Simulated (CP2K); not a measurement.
# Core excitations of dimethyl carbonate

Aim: the absorption lines of gas-phase dimethyl carbonate (O K edge), atom by atom, and how they depend on functional, basis and the core-level correction.

Program: CP2K 2026.2. Level of theory: linear-response TDDFT with core-valence separation, all-electron GAPW. Results are calculated unless marked as measured.

Report form: the programs' logs are mostly left out.

## Step 1: The structure

Bond lengths: C1–O2 1.426 Å, O2–C3 1.356 Å, C3–O4 1.222 Å, C3–O5 1.356 Å, O5–C6 1.426 Å, C1–H7 1.095 Å, C1–H8 1.094 Å, C1–H9 1.095 Å, C6–H10 1.094 Å, C6–H11 1.095 Å, C6–H12 1.095 Å. Angles: C1–O2–C3 113.8°, O2–C1–H7 110.6°, O2–C1–H8 108.1°, O2–C1–H9 110.6°, H7–C1–H8 108.4°, H7–C1–H9 110.8°, H8–C1–H9 108.4°, O2–C3–O4 125.9°, O2–C3–O5 108.2°, O4–C3–O5 125.9°, C3–O5–C6 113.8°, O5–C6–H10 108.1°, O5–C6–H11 110.6°, O5–C6–H12 110.6°.

## Step 2: Relaxing the start structure

The start structure is a rough guess, built from the bonding pattern.

run.inp reads:

```
&GLOBAL
  PROJECT mol
  RUN_TYPE GEO_OPT
  PRINT_LEVEL LOW
  PREFERRED_DIAG_LIBRARY SCALAPACK
&END GLOBAL
&MOTION
  &GEO_OPT
    OPTIMIZER BFGS
    MAX_ITER 60
    MAX_FORCE 6.0E-4
    MAX_DR 6.0E-3
    RMS_DR 3.0E-3
  &END GEO_OPT
&END MOTION
&FORCE_EVAL
  &DFT
    BASIS_SET_FILE_NAME BASIS_MOLOPT_UZH
    POTENTIAL_FILE_NAME POTENTIAL_UZH
    CHARGE 0
    &MGRID
      CUTOFF 320
      REL_CUTOFF 40
    &END MGRID
    &SCF
      EPS_SCF 1.0E-6
      MAX_SCF 60
    &END SCF
    &XC
      &XC_FUNCTIONAL PBE
      &END XC_FUNCTIONAL
    &END XC
  &END DFT
  &SUBSYS
    &CELL
      ABC 14 14 14
      PERIODIC XYZ
    &END CELL
    &TOPOLOGY
      &CENTER_COORDINATES
      &END CENTER_COORDINATES
    &END TOPOLOGY
    &COORD
      C     2.329100    0.052100    0.092700
      O     1.121600   -0.609400    0.462900
      C     0.000100   -0.002000    0.001300
      O    -0.037400    1.016700   -0.672300
      O    -1.072700   -0.720700    0.416600
      C    -2.324300   -0.183900   -0.005500
      H     2.355000    1.065300    0.506100
      H     3.167300   -0.512400    0.510600
      H     2.437000    0.074700   -0.996400
      H    -3.117900   -0.831200    0.377900
      H    -2.387900   -0.169900   -1.098200
      H    -2.469900    0.820600    0.404300
    &END COORD
    &KIND C
      BASIS_SET TZV2P-MOLOPT-PBE-GTH-q4
      POTENTIAL GTH-PBE-q4
    &END KIND
    &KIND O
      BASIS_SET TZV2P-MOLOPT-PBE-GTH-q6
      POTENTIAL GTH-PBE-q6
    &END KIND
    &KIND H
      BASIS_SET TZV2P-MOLOPT-PBE-GTH-q1
      POTENTIAL GTH-PBE-q1
    &END KIND
  &END SUBSYS
&END FORCE_EVAL
```

Command:

```sh
$ OMP_NUM_THREADS=4 cp2k.psmp -i run.inp -o run.out
```

Wall time 2.8 min (4 threads of Arm Neoverse V1, shared host); peak memory 1.5 GiB; 8.7 min of CPU time.

The optimisation converged. Bond lengths (Å): C1–O2 1.448, O2–C3 1.350, C3–O4 1.218, C3–O5 1.357, O5–C6 1.449, C–H 1.094 to 1.097.

## Step 3: O K edge, PBEh(45%), aug-cc-pVDZ

One atom of each bonding pattern is excited: O2 (bonded to 2 C), counted 2 times and O4 (bonded to C).

run.inp reads:

```
&GLOBAL
  PROJECT mol
  RUN_TYPE ENERGY
  PRINT_LEVEL LOW
  PREFERRED_DIAG_LIBRARY SCALAPACK
&END GLOBAL
&FORCE_EVAL
  &DFT
    BASIS_SET_FILE_NAME EMSL_BASIS_SETS
    POTENTIAL_FILE_NAME POTENTIAL
    AUTO_BASIS RI_XAS MEDIUM
    CHARGE 0
    &MGRID
      CUTOFF 300
      REL_CUTOFF 50
      NGRIDS 5
    &END MGRID
    &QS
      METHOD GAPW
    &END QS
    &POISSON
      PERIODIC NONE
      PSOLVER WAVELET
    &END POISSON
    &SCF
      SCF_GUESS ATOMIC
      EPS_SCF 1.0E-07
      MAX_SCF 60
    &END SCF
    &XC
      &XC_FUNCTIONAL
        &HYB_GGA_XC_PBEH
          _BETA 0.45
        &END HYB_GGA_XC_PBEH
      &END XC_FUNCTIONAL
      &HF
        FRACTION 0.45
        &MEMORY
          MAX_MEMORY 6000
        &END MEMORY
      &END HF
    &END XC
    &XAS_TDP
      &DONOR_STATES
        DEFINE_EXCITED BY_INDEX
        ATOM_LIST 2 4
        STATE_TYPES 1s 1s
        N_SEARCH 6
        LOCALIZE
      &END DONOR_STATES
      TAMM_DANCOFF T
      N_EXCITED 30
      GRID O 150 200
      &KERNEL
        RI_REGION 3
        &XC_FUNCTIONAL
          &HYB_GGA_XC_PBEH
            _BETA 0.45
          &END HYB_GGA_XC_PBEH
        &END XC_FUNCTIONAL
        &EXACT_EXCHANGE
          FRACTION 0.45
        &END EXACT_EXCHANGE
      &END KERNEL
    &END XAS_TDP
    &LOCALIZE
    &END LOCALIZE
  &END DFT
  &SUBSYS
    &CELL
      ABC 15 15 15
      PERIODIC NONE
    &END CELL
    &TOPOLOGY
      &CENTER_COORDINATES
      &END CENTER_COORDINATES
    &END TOPOLOGY
    &COORD
      C     2.343505    0.078881    0.101463
      O     1.116453   -0.584598    0.491530
      C    -0.000189    0.000082    0.008172
      O    -0.031425    1.017094   -0.661367
      O    -1.064633   -0.744178    0.400465
      C    -2.339494   -0.203049   -0.023970
      H     2.366630    1.104290    0.490181
      H     3.143359   -0.522968    0.541838
      H     2.431752    0.103639   -0.991776
      H    -3.088344   -0.888961    0.382340
      H    -2.397900   -0.167663   -1.118771
      H    -2.479714    0.807432    0.379895
    &END COORD
    &KIND C
      BASIS_SET aug-cc-pVDZ
      POTENTIAL ALL
    &END KIND
    &KIND O
      BASIS_SET aug-cc-pVDZ
      POTENTIAL ALL
    &END KIND
    &KIND H
      BASIS_SET aug-cc-pVDZ
      POTENTIAL ALL
    &END KIND
  &END SUBSYS
&END FORCE_EVAL
```

Elapsed: 59 s, on 4 threads; peak memory 2.5 GiB; 2.9 min of CPU time.

192 basis functions. The leading line of an atom is its first one with 35 % of the strongest within 2.5 eV of its lowest line over the strength cut. The first lines with a strength over 0.0015, states within 0.01 eV together:

```tsv
atom	energy (eV)	states	strength, one atom
O2 (bonded to 2 C), 2 alike	531.74	1	0.0170
	532.37	1	0.0208
	532.82	1	0.0068
	533.74	1	0.0037
	533.98	1	0.0040
	534.37	1	0.0104
	534.70	1	0.0077
O4 (bonded to C)	528.40	1	0.0380
	533.41	1	0.0036
	534.10	2	0.0051
	534.23	1	0.0016
	534.78	1	0.0058
	535.58	1	0.0043
	535.73	1	0.0019
```

On this uncorrected scale the thresholds (GW2X ionisation energy less its shift, from the run below) lie at O2 534.6 and O4 532.9 eV; lines above them are discretised continuum.

Broadened with Gaussians of full width 0.5 eV, alike atoms added (oscillator strength per eV; rows of zeros left out):

```tsv
E (eV)	sum	O2	O4
527.75	0.001	0.000	0.001
528.00	0.012	0.000	0.012
528.25	0.055	0.000	0.055
528.50	0.064	0.000	0.064
528.75	0.019	0.000	0.019
529.00	0.001	0.000	0.001
531.00	0.001	0.000	0.001
531.25	0.005	0.005	0.001
531.50	0.035	0.035	0.000
531.75	0.066	0.065	0.001
532.00	0.052	0.047	0.004
532.25	0.076	0.072	0.004
532.50	0.074	0.072	0.002
532.75	0.040	0.039	0.001
533.00	0.020	0.018	0.001
533.25	0.010	0.004	0.005
533.50	0.016	0.009	0.008
533.75	0.029	0.023	0.006
534.00	0.041	0.031	0.011
534.25	0.055	0.044	0.011
534.50	0.060	0.052	0.008
534.75	0.055	0.041	0.013
535.00	0.052	0.042	0.010
535.25	0.075	0.069	0.007
535.50	0.069	0.057	0.012
535.75	0.034	0.023	0.011
536.00	0.033	0.021	0.012
536.25	0.052	0.021	0.032
536.50	0.047	0.017	0.030
536.75	0.036	0.022	0.014
537.00	0.031	0.023	0.008
537.25	0.023	0.015	0.008
537.50	0.011	0.007	0.004
537.75	0.012	0.011	0.001
```

## Step 4: GW2X correction, O K edge

Changed: GW2X switched on. The orbitals of the earlier run with this functional and basis are copied in, so most of the SCF is skipped.

run.inp: that of step 3 with these lines changed.

```diff
@@ -25,3 +25,3 @@
     &SCF
-      SCF_GUESS ATOMIC
+      SCF_GUESS RESTART
       EPS_SCF 1.0E-07
@@ -64,2 +64,4 @@
       &END KERNEL
+      &GW2X
+      &END GW2X
     &END XAS_TDP
```

Elapsed: 19 s, on 4 threads; peak memory 2.6 GiB; 56 s of CPU time.

The closing ENERGY line (-341.724 Ha) differs from the SCF total energy (-343.291 Ha); it is printed after the GW2X step and isn't used here.

Against PBEh(45%) in aug-cc-pVDZ, the leading lines move by +4.87 eV (O2, to 536.61) and +4.99 eV (O4, to 533.39).

```tsv
atom	GW2X shift (eV)	core ionisation energy (eV)	leading line (eV)	term value (eV)
O2	4.87	539.44	536.61	2.83
O4	4.99	537.86	533.39	4.47
```

## Step 5: Another basis, O K edge

Changed: basis from aug-cc-pVDZ to pc-2.

run.inp: that of step 3 with these lines changed.

```diff
@@ -92,3 +92,3 @@
     &KIND C
-      BASIS_SET aug-cc-pVDZ
+      BASIS_SET pc-2
       POTENTIAL ALL
@@ -96,3 +96,3 @@
     &KIND O
-      BASIS_SET aug-cc-pVDZ
+      BASIS_SET pc-2
       POTENTIAL ALL
@@ -100,3 +100,3 @@
     &KIND H
-      BASIS_SET aug-cc-pVDZ
+      BASIS_SET pc-2
       POTENTIAL ALL
```

It took 68 s on 4 threads; peak memory 3.7 GiB.

Against PBEh(45%) in aug-cc-pVDZ, the leading lines move by -0.55 eV (O2, to 531.19) and -0.58 eV (O4, to 527.82); the strength of O2's goes from 0.0170 to 0.0178. The next line of O2 over the strength cut lies 0.71 eV higher, against 0.63.

```tsv
atom	energy (eV)	states	strength, one atom
O2 (bonded to 2 C), 2 alike	531.19	1	0.0178
	531.90	1	0.0265
	532.81	1	0.0098
	533.88	1	0.0132
O4 (bonded to C)	527.82	1	0.0398
	532.13	1	0.0029
	533.32	1	0.0032
	534.96	1	0.0263
```

## Step 6: The O K edge level by level

```tsv
level	exact exchange (%)	O2 (eV)	O4 (eV)
PBEh(45%)	45	531.74	528.40
PBEh(45%) + GW2X	45	536.61	533.39
```

Leading lines.

## Step 7: What came out

| Item | Value |
| --- | --- |
| O 1s ionisation energy, PBEh(45%) + GW2X | O2 539.44 and O4 537.86 eV |
| O K edge, leading lines, PBEh(45%) + GW2X | O2 536.61 eV and O4 533.39 eV |

What this shows: At PBEh(45%) + GW2X the leading lines run from O4 (bonded to C) to O2 (bonded to 2 C) over 3.22 eV. Lines are vertical, at one geometry, with no vibrational structure. GW2X ionisation energies and lines can be off by 1 to 2 eV either way, and a good line position may hide errors that cancel. These values hold no scalar relativity, about 0.4 eV for O 1s. Rydberg lines, and the discretised continuum above threshold, depend on the basis and the box.

[Logs are printed without paths, hosts, clocks, repeated set-up lines and the standing remarks that a program may print on its own settings, such as how far it seeks lower states.]

[Hosts, paths, dates, database ids (printed as entryN), source tags and the programs' standing remarks are cut or masked in the printed files.]
